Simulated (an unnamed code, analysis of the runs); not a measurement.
# Scatterers in a linear C chain, part 2 of 3

Aim: how strongly do single defects scatter electrons in this chain?

unnamed code; DFT RPBE, plane waves, PAW; relaxation of a chain's period (the session's first sound run).

So far, conductance of the junction (G₀): step 5 (transmission, 18 atoms, spin none, defect HH set into the …) 0.0267.

**6. Conductance and thermopower from T(E), 18 atoms**

This step: Landauer integrals over the computed T(E), interpolated linearly between its energies (analysis of the runs above).

Conductance and thermopower are moments of T(E) over the thermal window; sliding the window along E stands for a gate that leaves T(E) rigid.

This step gave:

```yaml
conductance_at_300_k_interpolated_from_t_e: 0.02673 G₀
thermopower_at_300_k: -2.505 μV/K
lorenz_number_over_l0: 1.001
```

T(E) held rigid; rough near sharp steps of T(E). Table of conductance at 300 K by shift of the leads' level:

shift of the leads' level (eV), conductance at 300 K (G₀) and a bar from the least value:
```
    -1.65     0.0236 #
    -1.55     0.0230 #
    -1.45     0.0225 
    -1.40     0.0223 
    -1.30     0.0220 
    -1.20     0.0218 
    -1.10     0.0217 
    -1.05     0.0217 
    -0.95     0.0218 
    -0.85     0.0220 
    -0.75     0.0223 
    -0.65     0.0226 
    -0.60     0.0228 #
    -0.50     0.0233 #
    -0.40     0.0238 #
    -0.30     0.0244 #
    -0.20     0.0251 ##
    -0.15     0.0255 ##
    -0.05     0.0263 ##
     0.05     0.0272 ###
     0.15     0.0282 ####
     0.20     0.0288 ####
     0.30     0.0300 ####
     0.40     0.0314 #####
     0.50     0.0330 ######
     0.60     0.0347 #######
     0.65     0.0357 ########
     0.75     0.0379 #########
     0.85     0.0403 ##########
     0.95     0.0431 ############
     1.05     0.0463 #############
     1.10     0.0480 ##############
     1.20     0.0519 ################
     1.30     0.0563 ###################
     1.40     0.0613 ######################
     1.45     0.0641 #######################
     1.55     0.0701 ##########################
     1.65     0.0769 ##############################
```

T(E) held rigid; rough near sharp steps of T(E). The thermopower at 300 K by shift of the leads' level:

| shift of the leads' level (eV) | thermopower at 300 K (μV/K) |
| --- | --- |
| -1.6 | 1.96 |
| -1.4 | 1.22 |
| -1.2 | 0.432 |
| -1.0 | -0.284 |
| -0.8 | -0.876 |
| -0.6 | -1.35 |
| -0.4 | -1.75 |
| -0.2 | -2.12 |
| 0.0 | -2.50 |
| 0.2 | -2.94 |
| 0.4 | -3.43 |
| 0.6 | -3.99 |
| 0.8 | -4.60 |
| 1.0 | -5.22 |
| 1.2 | -5.83 |
| 1.4 | -6.37 |
| 1.6 | -6.78 |

The two levels move by half the bias each and T(E) is held rigid. Table of current from the zero-bias T(E) by bias:

```csv
bias (V),current from the zero-bias T(E) (μA)
0.000,0
0.100,0.207
0.200,0.414
0.300,0.622
0.400,0.831
0.500,1.04
0.600,1.25
0.700,1.46
0.800,1.67
0.900,1.89
1.000,2.11
1.100,2.32
1.200,2.55
1.300,2.77
1.400,3.00
1.500,3.23
1.600,3.46
1.700,3.70
1.800,3.95
1.900,4.20
2.000,4.45
```

By hand, Mott's formula: S = −(π²k²T/3e) d ln T/dE, and π²k²T/3e = 7.33 μV/K × eV at 300 K. The computed T is 0.0261 at -0.075 eV and 0.0273 at +0.065 eV, so d ln T/dE ≈ 0.340 per eV and S ≈ -2.49 μV/K, against -2.50 from the integrals.

The thermopower is -2.50 μV/K. The Lorenz ratio is 1.00, where the Wiedemann-Franz law gives 1. Moving the level by up to 0.1 eV either way gives -2.7 to -2.3 μV/K.

**7. Relaxing the junction, 16 atoms, spin collinear, defect one C replaced by Cr**

This step: DFT RPBE, plane waves, PAW; relaxation of a junction in a chain, ends held (unnamed code).

System of this step: linear C chain, one C replaced by Cr. The cell holds 16 atoms: 15 C and 1 Cr. Its edges and angles: a = 7.500 Å, b = 7.500 Å, c = 21.722 Å, α = 90.0°, β = 90.0°, γ = 90.0°. Regions: held atoms, 7 atoms (7 C); free atoms, 9 atoms (8 C and 1 Cr). Vacuum lies along a and b. The structure's axis is c.

9 atoms at the defect are free to relax, while 7 stay where the perfect chain has them, so that the ends still repeat as a lead.

Input file input.yaml:

```yaml
crystal:
  lattice:
    - [7.5, 0.0, 0.0]
    - [0.0, 7.5, 0.0]
    - [0.0, 0.0, 21.7216434934]
  atoms:
    - { symbol: C, position: [0.5, 0.5, 0.0] }
    - { symbol: C, position: [0.5, 0.5, 0.059237125] }
    - { symbol: C, position: [0.5, 0.5, 0.118474251] }
    - { symbol: C, position: [0.5, 0.5, 0.177711376] }
    - { symbol: C, position: [0.5, 0.5, 0.236948501] }
    - { symbol: C, position: [0.5, 0.5, 0.296185627] }
    - { symbol: C, position: [0.5, 0.5, 0.355422752] }
    - { symbol: C, position: [0.5, 0.5, 0.414659877] }
    - { symbol: Cr, position: [0.5, 0.5, 0.5], spin: 5.0 }
    - { symbol: C, position: [0.5, 0.5, 0.585340123] }
    - { symbol: C, position: [0.5, 0.5, 0.644577248] }
    - { symbol: C, position: [0.5, 0.5, 0.703814373] }
    - { symbol: C, position: [0.5, 0.5, 0.763051499] }
    - { symbol: C, position: [0.5, 0.5, 0.822288624] }
    - { symbol: C, position: [0.5, 0.5, 0.881525749] }
    - { symbol: C, position: [0.5, 0.5, 0.940762875] }
magnetization:
  spin_polarized: true
kpoints:
  mp_grid: { grid: [1, 1, 3] }
scf:
  occupations: { method: fermi_dirac, width: 0.05 }
hamiltonian:
  xc: rpbe
relax:
  constraints: [{ sites: [0, 1, 2, 3, 13, 14, 15] }]
  f_tol: 0.03
  max_steps: 40
```

On the command line:

```bash
dft run input.yaml --threads 4 --pin off --max-ram 8192MiB --backend cpu --events-out ev --progress --plain --runs-dir out
```

Run time: 33 s. Hardware: 4 threads of Arm Neoverse V1, shared host; peak memory 1.8 GiB; 2.1 min of CPU time.

Relaxation path:

```csv
step,energy less that of the first step (eV),largest force component (eV/Å)
1,0.0000,2.3824
2,-0.1279,1.1009
3,-0.1518,0.2150
4,-0.1525,0.0566
5,-0.1526,0.0003
```

Forces are held to the 16 operations that the run works with; a distortion that breaks them can't arise in this run.

The atoms that moved most (Å):

```csv
atom,dx,dy,dz,length
C8,0.000,0.000,-0.055,0.055
C10,0.000,0.000,0.055,0.055
C12,0.000,0.000,0.036,0.036
C6,0.000,0.000,-0.036,0.036
C7,0.000,0.000,-0.028,0.028
C11,0.000,0.000,0.028,0.028
C13,0.000,0.000,0.007,0.007
C5,0.000,0.000,-0.007,0.007
```

This step gave:

```yaml
energy_at_zero_smearing: -7149.4843 eV
total_moment: 3.945 μB
absolute_moment: 5.267 μB
```

Site moment by atom:

```csv
atom,site moment (μB)
C1,0.02
C2,-0.02
C3,0.02
C4,-0.02
C5,0.02
C6,-0.02
C7,0.02
C8,-0.05
Cr9,2.78
C10,-0.05
C11,0.02
C12,-0.02
C13,0.02
C14,-0.02
C15,0.02
C16,-0.02
```

The largest force component on a free atom ends at 0.000 eV/Å, under the limit of 0.03. Cr ends nearest to C at 1.91 Å and C at 1.91 Å; its sphere holds +2.78 μB.

**8. The open system, 16 atoms, spin collinear, defect one C replaced by Cr**

This step: DFT RPBE, plane waves, PAW; transmission of a junction in a chain (unnamed code).

The transmission is computed for this geometry, now with spin, unlike the transmission run before, since moments are present or seeded here.

Input file input.yaml:

```yaml
crystal:
  lattice:
    - [7.5, 0.0, 0.0]
    - [0.0, 7.5, 0.0]
    - [0.0, 0.0, 21.7216434934]
  atoms:
    - { symbol: C, position: [0.5, 0.5, 0.0] }
    - { symbol: C, position: [0.5, 0.5, 0.059237125] }
    - { symbol: C, position: [0.5, 0.5, 0.118474251] }
    - { symbol: C, position: [0.5, 0.5, 0.177711376] }
    - { symbol: C, position: [0.5, 0.5, 0.2366475961] }
    - { symbol: C, position: [0.5, 0.5, 0.2945342103] }
    - { symbol: C, position: [0.5, 0.5, 0.3541476094] }
    - { symbol: C, position: [0.5, 0.5, 0.4121462337], spin: -0.05 }
    - { symbol: Cr, position: [0.5, 0.5, 0.5], spin: 2.78 }
    - { symbol: C, position: [0.5, 0.5, 0.5878537663], spin: -0.05 }
    - { symbol: C, position: [0.5, 0.5, 0.6458523906] }
    - { symbol: C, position: [0.5, 0.5, 0.7054657897] }
    - { symbol: C, position: [0.5, 0.5, 0.7633524039] }
    - { symbol: C, position: [0.5, 0.5, 0.822288624] }
    - { symbol: C, position: [0.5, 0.5, 0.881525749] }
    - { symbol: C, position: [0.5, 0.5, 0.940762875] }
magnetization:
  spin_polarized: true
kpoints:
  mp_grid: { grid: [1, 1, 6] }
scf:
  occupations: { method: fermi_dirac, width: 0.05 }
hamiltonian:
  xc: rpbe
output:
  transmission:
    e_range: [-2, 2]
    de: 0.035
    kmesh: [1, 1]
    reduced_basis: true
    leads: [[15, 0]]
  dos: { projected: true, e_range: [-4, 3] }
  write_potential: true
  write_density: true
  volumetric_format: npy
```

Wall time 51 s (4 threads); peak memory 2.2 GiB.

Numbers from this step:

```
energy at zero smearing                                       : -7149.4626 eV
total moment                                                  : 3.773 μB
absolute moment                                               : 5.532 μB
transmission at the energy nearest the Fermi level, spin up   : 1.650
transmission at the energy nearest the Fermi level, spin down : 0.1187
channels at the energy nearest the Fermi level, spin up       : 2
channels at the energy nearest the Fermi level, spin down     : 2
step of the lead's Hamiltonian                                : 60.6 meV
conductance of the junction                                   : 0.8826 G₀
```

Table of transmission by energy, zero at the Fermi level:

```
energy (eV)  spin up  spin down
      -2.00    0.437     0.0313
      -1.90    0.497     0.0344
      -1.79    0.562     0.0381
      -1.69    0.633     0.0424
      -1.58    0.714     0.0474
      -1.48    0.805     0.0532
      -1.37    0.911     0.0597
      -1.23     1.08     0.0690
      -1.12     1.23     0.0764
      -1.02     1.39     0.0836
      -0.92     1.56     0.0904
      -0.81     1.73     0.0965
      -0.70     1.87      0.102
      -0.60     1.96      0.106
      -0.49     2.00      0.109
      -0.39     1.98      0.111
      -0.28     1.91      0.113
      -0.18     1.82      0.115
      -0.07     1.72      0.117
      -0.01     1.65      0.119
       0.07     1.58      0.121
       0.17     1.49      0.124
       0.28     1.41      0.129
       0.38     1.35      0.135
       0.48     1.29      0.143
       0.59     1.24      0.153
       0.69     1.20      0.167
       0.80     1.17      0.183
       0.91     1.14      0.204
       1.01     1.12      0.230
       1.11     1.10      0.263
       1.22     1.08      0.303
       1.36     1.06      0.373
       1.47     1.04      0.439
       1.57     1.03      0.520
       1.68     1.01      0.617
       1.78     1.00      0.732
       1.89    0.994      0.862
       1.99    0.988       1.01
```

The open channels of the lead by energy, zero at the Fermi level:

```
energy (eV)  spin up  spin down
     -2.000        2          2
     -1.895        2          2
     -1.790        2          2
     -1.685        2          2
     -1.615        2          2
     -1.510        2          2
     -1.405        2          2
     -1.300        2          2
     -1.195        2          2
     -1.090        2          2
     -0.985        2          2
     -0.915        2          2
     -0.810        2          2
     -0.705        2          2
     -0.600        2          2
     -0.495        2          2
     -0.390        2          2
     -0.285        2          2
     -0.215        2          2
     -0.110        2          2
     -0.005        2          2
      0.100        2          2
      0.205        2          2
      0.310        2          2
      0.415        2          2
      0.485        2          2
      0.590        2          2
      0.695        2          2
      0.800        2          2
      0.905        2          2
      1.010        2          2
      1.115        2          2
      1.185        2          2
      1.290        2          2
      1.395        2          2
      1.500        2          2
      1.605        2          2
      1.710        2          2
      1.815        2          2
      1.885        2          2
```

Projected DOS an atom over height of the atomic layer and energy from the Fermi level. Layers: C C C C C C C C Cr C C C C C C C (hydrogen named only where alone); broadened by a Gaussian of 0.15 eV, since few k-points sample the long cell.

Ten even steps from '0' (0.00 states/eV) to '9' (6.61 states/eV), each cell a mean:
```
0000000000000000
0000000000000000
0000000000000000
0000000000000000
0000000000000000
0000000010000000
0000000060000000
0000000090000000
0000000030000000
0000000000000000
1010000101000010
0000000010000000
0000000000000000
0000000000000000
0100101101101001
0000000000000000
0000000000000000
1001001101100100
1001001404100100
0000000101000000
0010011000110010
0010011000110010
```
Columns: height of the atomic layer (Å) from 0 to 20.4 (not evenly spaced); rows upwards: energy from the Fermi level (eV) from -3.98 to 1.47.

The conductance is 0.883 G₀, with 2 spin-up and 2 spin-down channels open in the lead. The lead's Hamiltonian steps by 60.6 meV, which the program calls too much for a lead.

**9. Conductance and thermopower from T(E), 16 atoms**

This step: Landauer integrals over the computed T(E), interpolated linearly between its energies (analysis of the runs above).

Numbers from this step:

| Quantity | Value |
| --- | --- |
| conductance at 300 K, interpolated from T(E) | 0.8826 G₀ |
| thermopower at 300 K | 3.859 μV/K |
| Lorenz number over L0 | 1.0000 |
| spin polarisation of the transmission | 86.53 % |

T(E) held rigid; rough near sharp steps of T(E). Conductance at 300 K against shift of the leads' level:

| shift of the leads' level (eV) | conductance at 300 K (G₀) |
| --- | --- |
| -1.6 | 0.373 |
| -1.4 | 0.470 |
| -1.2 | 0.596 |
| -1.0 | 0.754 |
| -0.8 | 0.918 |
| -0.6 | 1.03 |
| -0.4 | 1.04 |
| -0.2 | 0.977 |
| 0.0 | 0.883 |
| 0.2 | 0.798 |
| 0.4 | 0.737 |
| 0.6 | 0.697 |
| 0.8 | 0.678 |
| 1.0 | 0.675 |
| 1.2 | 0.689 |
| 1.4 | 0.724 |
| 1.6 | 0.785 |

T(E) held rigid; rough near sharp steps of T(E). The thermopower at 300 K by shift of the leads' level:

```csv
shift of the leads' level (eV),thermopower at 300 K (μV/K)
-1.65,-8.30
-1.55,-8.39
-1.40,-8.64
-1.30,-8.78
-1.20,-8.82
-1.10,-8.64
-0.95,-7.75
-0.85,-6.65
-0.75,-5.13
-0.65,-3.31
-0.50,-0.453
-0.40,1.21
-0.30,2.50
-0.15,3.60
-0.05,3.85
0.05,3.80
0.15,3.55
0.30,2.95
0.40,2.49
0.50,2.00
0.65,1.29
0.75,0.834
0.85,0.384
0.95,-0.0662
1.10,-0.766
1.20,-1.27
1.30,-1.81
1.40,-2.38
1.55,-3.29
1.65,-3.88
```

The two levels move by half the bias each and T(E) is held rigid. The current from the zero-bias T(E) by bias:

| bias (V) | current from the zero-bias T(E) (μA) |
| --- | --- |
| 0.000 | 0 |
| 0.100 | 6.84 |
| 0.200 | 13.7 |
| 0.300 | 20.5 |
| 0.400 | 27.4 |
| 0.500 | 34.3 |
| 0.600 | 41.2 |
| 0.700 | 48.1 |
| 0.800 | 55.0 |
| 0.900 | 61.9 |
| 1.000 | 68.8 |
| 1.100 | 75.6 |
| 1.200 | 82.3 |
| 1.300 | 89.0 |
| 1.400 | 95.5 |
| 1.500 | 102 |
| 1.600 | 108 |
| 1.700 | 114 |
| 1.800 | 120 |
| 1.900 | 126 |
| 2.000 | 132 |

The thermopower is 3.86 μV/K. The Lorenz ratio is 1.00, where the Wiedemann-Franz law gives 1. Moving the level by up to 0.1 eV either way gives 3.7 to 3.9 μV/K.

**10. Relaxation of the scattering region, 17 atoms, spin collinear, defect N placed at the side, bridge site**

This step: DFT RPBE, plane waves, PAW; relaxation of a junction in a chain, ends held (unnamed code).

System of this step: linear C chain, N placed at the side, bridge site. The cell holds 17 atoms: 16 C and 1 N. Cell: a = 7.500 Å, b = 7.500 Å, c = 20.588 Å, α = 90.0°, β = 90.0°, γ = 90.0°. Regions: held atoms, 7 atoms (7 C); free atoms, 10 atoms (9 C and 1 N). Vacuum lies along a and b. The structure's axis is c.

10 atoms at the defect are free to relax, while 7 stay where the perfect chain has them, so that the ends still repeat as a lead.

Input file input.yaml:

```yaml
crystal:
  lattice:
    - [7.5, 0.0, 0.0]
    - [0.0, 7.5, 0.0]
    - [0.0, 0.0, 20.5876434934]
  atoms:
    - { symbol: C, position: [0.5, 0.5, 0.0] }
    - { symbol: C, position: [0.5, 0.5, 0.0625] }
    - { symbol: C, position: [0.5, 0.5, 0.125] }
    - { symbol: C, position: [0.5, 0.5, 0.1875] }
    - { symbol: C, position: [0.5, 0.5, 0.25] }
    - { symbol: C, position: [0.5, 0.5, 0.3125] }
    - { symbol: C, position: [0.5, 0.5, 0.375] }
    - { symbol: C, position: [0.5, 0.5, 0.4375] }
    - { symbol: C, position: [0.5, 0.5, 0.5] }
    - { symbol: C, position: [0.5, 0.5, 0.5625] }
    - { symbol: C, position: [0.5, 0.5, 0.625] }
    - { symbol: C, position: [0.5, 0.5, 0.6875] }
    - { symbol: C, position: [0.5, 0.5, 0.75] }
    - { symbol: C, position: [0.5, 0.5, 0.8125] }
    - { symbol: C, position: [0.5, 0.5, 0.875] }
    - { symbol: C, position: [0.5, 0.5, 0.9375] }
    - { symbol: "N", position: [0.5, 0.665119462, 0.534331273], spin: 0.3 }
magnetization:
  spin_polarized: true
kpoints:
  mp_grid: { grid: [1, 1, 3] }
scf:
  occupations: { method: fermi_dirac, width: 0.05 }
hamiltonian:
  xc: rpbe
relax:
  constraints: [{ sites: [0, 1, 2, 3, 13, 14, 15] }]
  f_tol: 0.03
  max_steps: 40
```

The job ended after 2.7 min (4 threads; peak memory 1.5 GiB).

The steps of the relaxation:

```
step  energy less that of the first step (eV)  largest force component (eV/Å)
   1                                   0.0000                          5.5968
   2                                  -0.8065                          2.2570
   3                                  -1.3005                          1.9061
   4                                  -1.5531                          1.8051
   5                                  -1.6469                          0.5620
   6                                  -1.6785                          0.1550
   7                                  -1.6878                          0.1666
   8                                  -1.6566                          1.2976
   9                                  -1.6909                          0.0651
  10                                  -1.6926                          0.0308
  11                                  -1.6927                          0.0179
```

Relaxation step 8 was tried and not accepted.

The run keeps the 2 symmetry operations that it works with, so distortions that break them were not tested.

The atoms that moved most (Å):

| atom | dx | dy | dz | length |
| --- | --- | --- | --- | --- |
| C9 | 0.000 | 1.067 | -0.065 | 1.069 |
| C10 | 0.000 | 1.047 | 0.094 | 1.051 |
| N17 | 0.000 | 0.984 | -0.034 | 0.985 |
| C8 | 0.000 | 0.628 | -0.043 | 0.630 |
| C11 | 0.000 | 0.579 | 0.061 | 0.582 |
| C7 | 0.000 | 0.364 | 0.007 | 0.364 |
| C12 | 0.000 | 0.297 | 0.008 | 0.297 |
| C6 | 0.000 | 0.160 | -0.002 | 0.160 |

This step gave:

* energy at zero smearing: -4405.3959 eV

The largest force component on a free atom ends at 0.018 eV/Å, under the limit of 0.03. N ends nearest to C at 1.37 Å and C at 1.37 Å. 4 atoms of the wire itself, hydrogen apart, moved by over 0.45 Å, up to 1.07 Å.

(Continued in part 3 of 3.)

[Logs are printed without paths, hosts, clocks, repeated set-up lines and the standing remarks that a program may print on its own settings, such as how far it seeks lower states.]

[Hosts, paths, dates, database ids (printed as entryN), source tags and the programs' standing remarks are cut or masked in the printed files.]
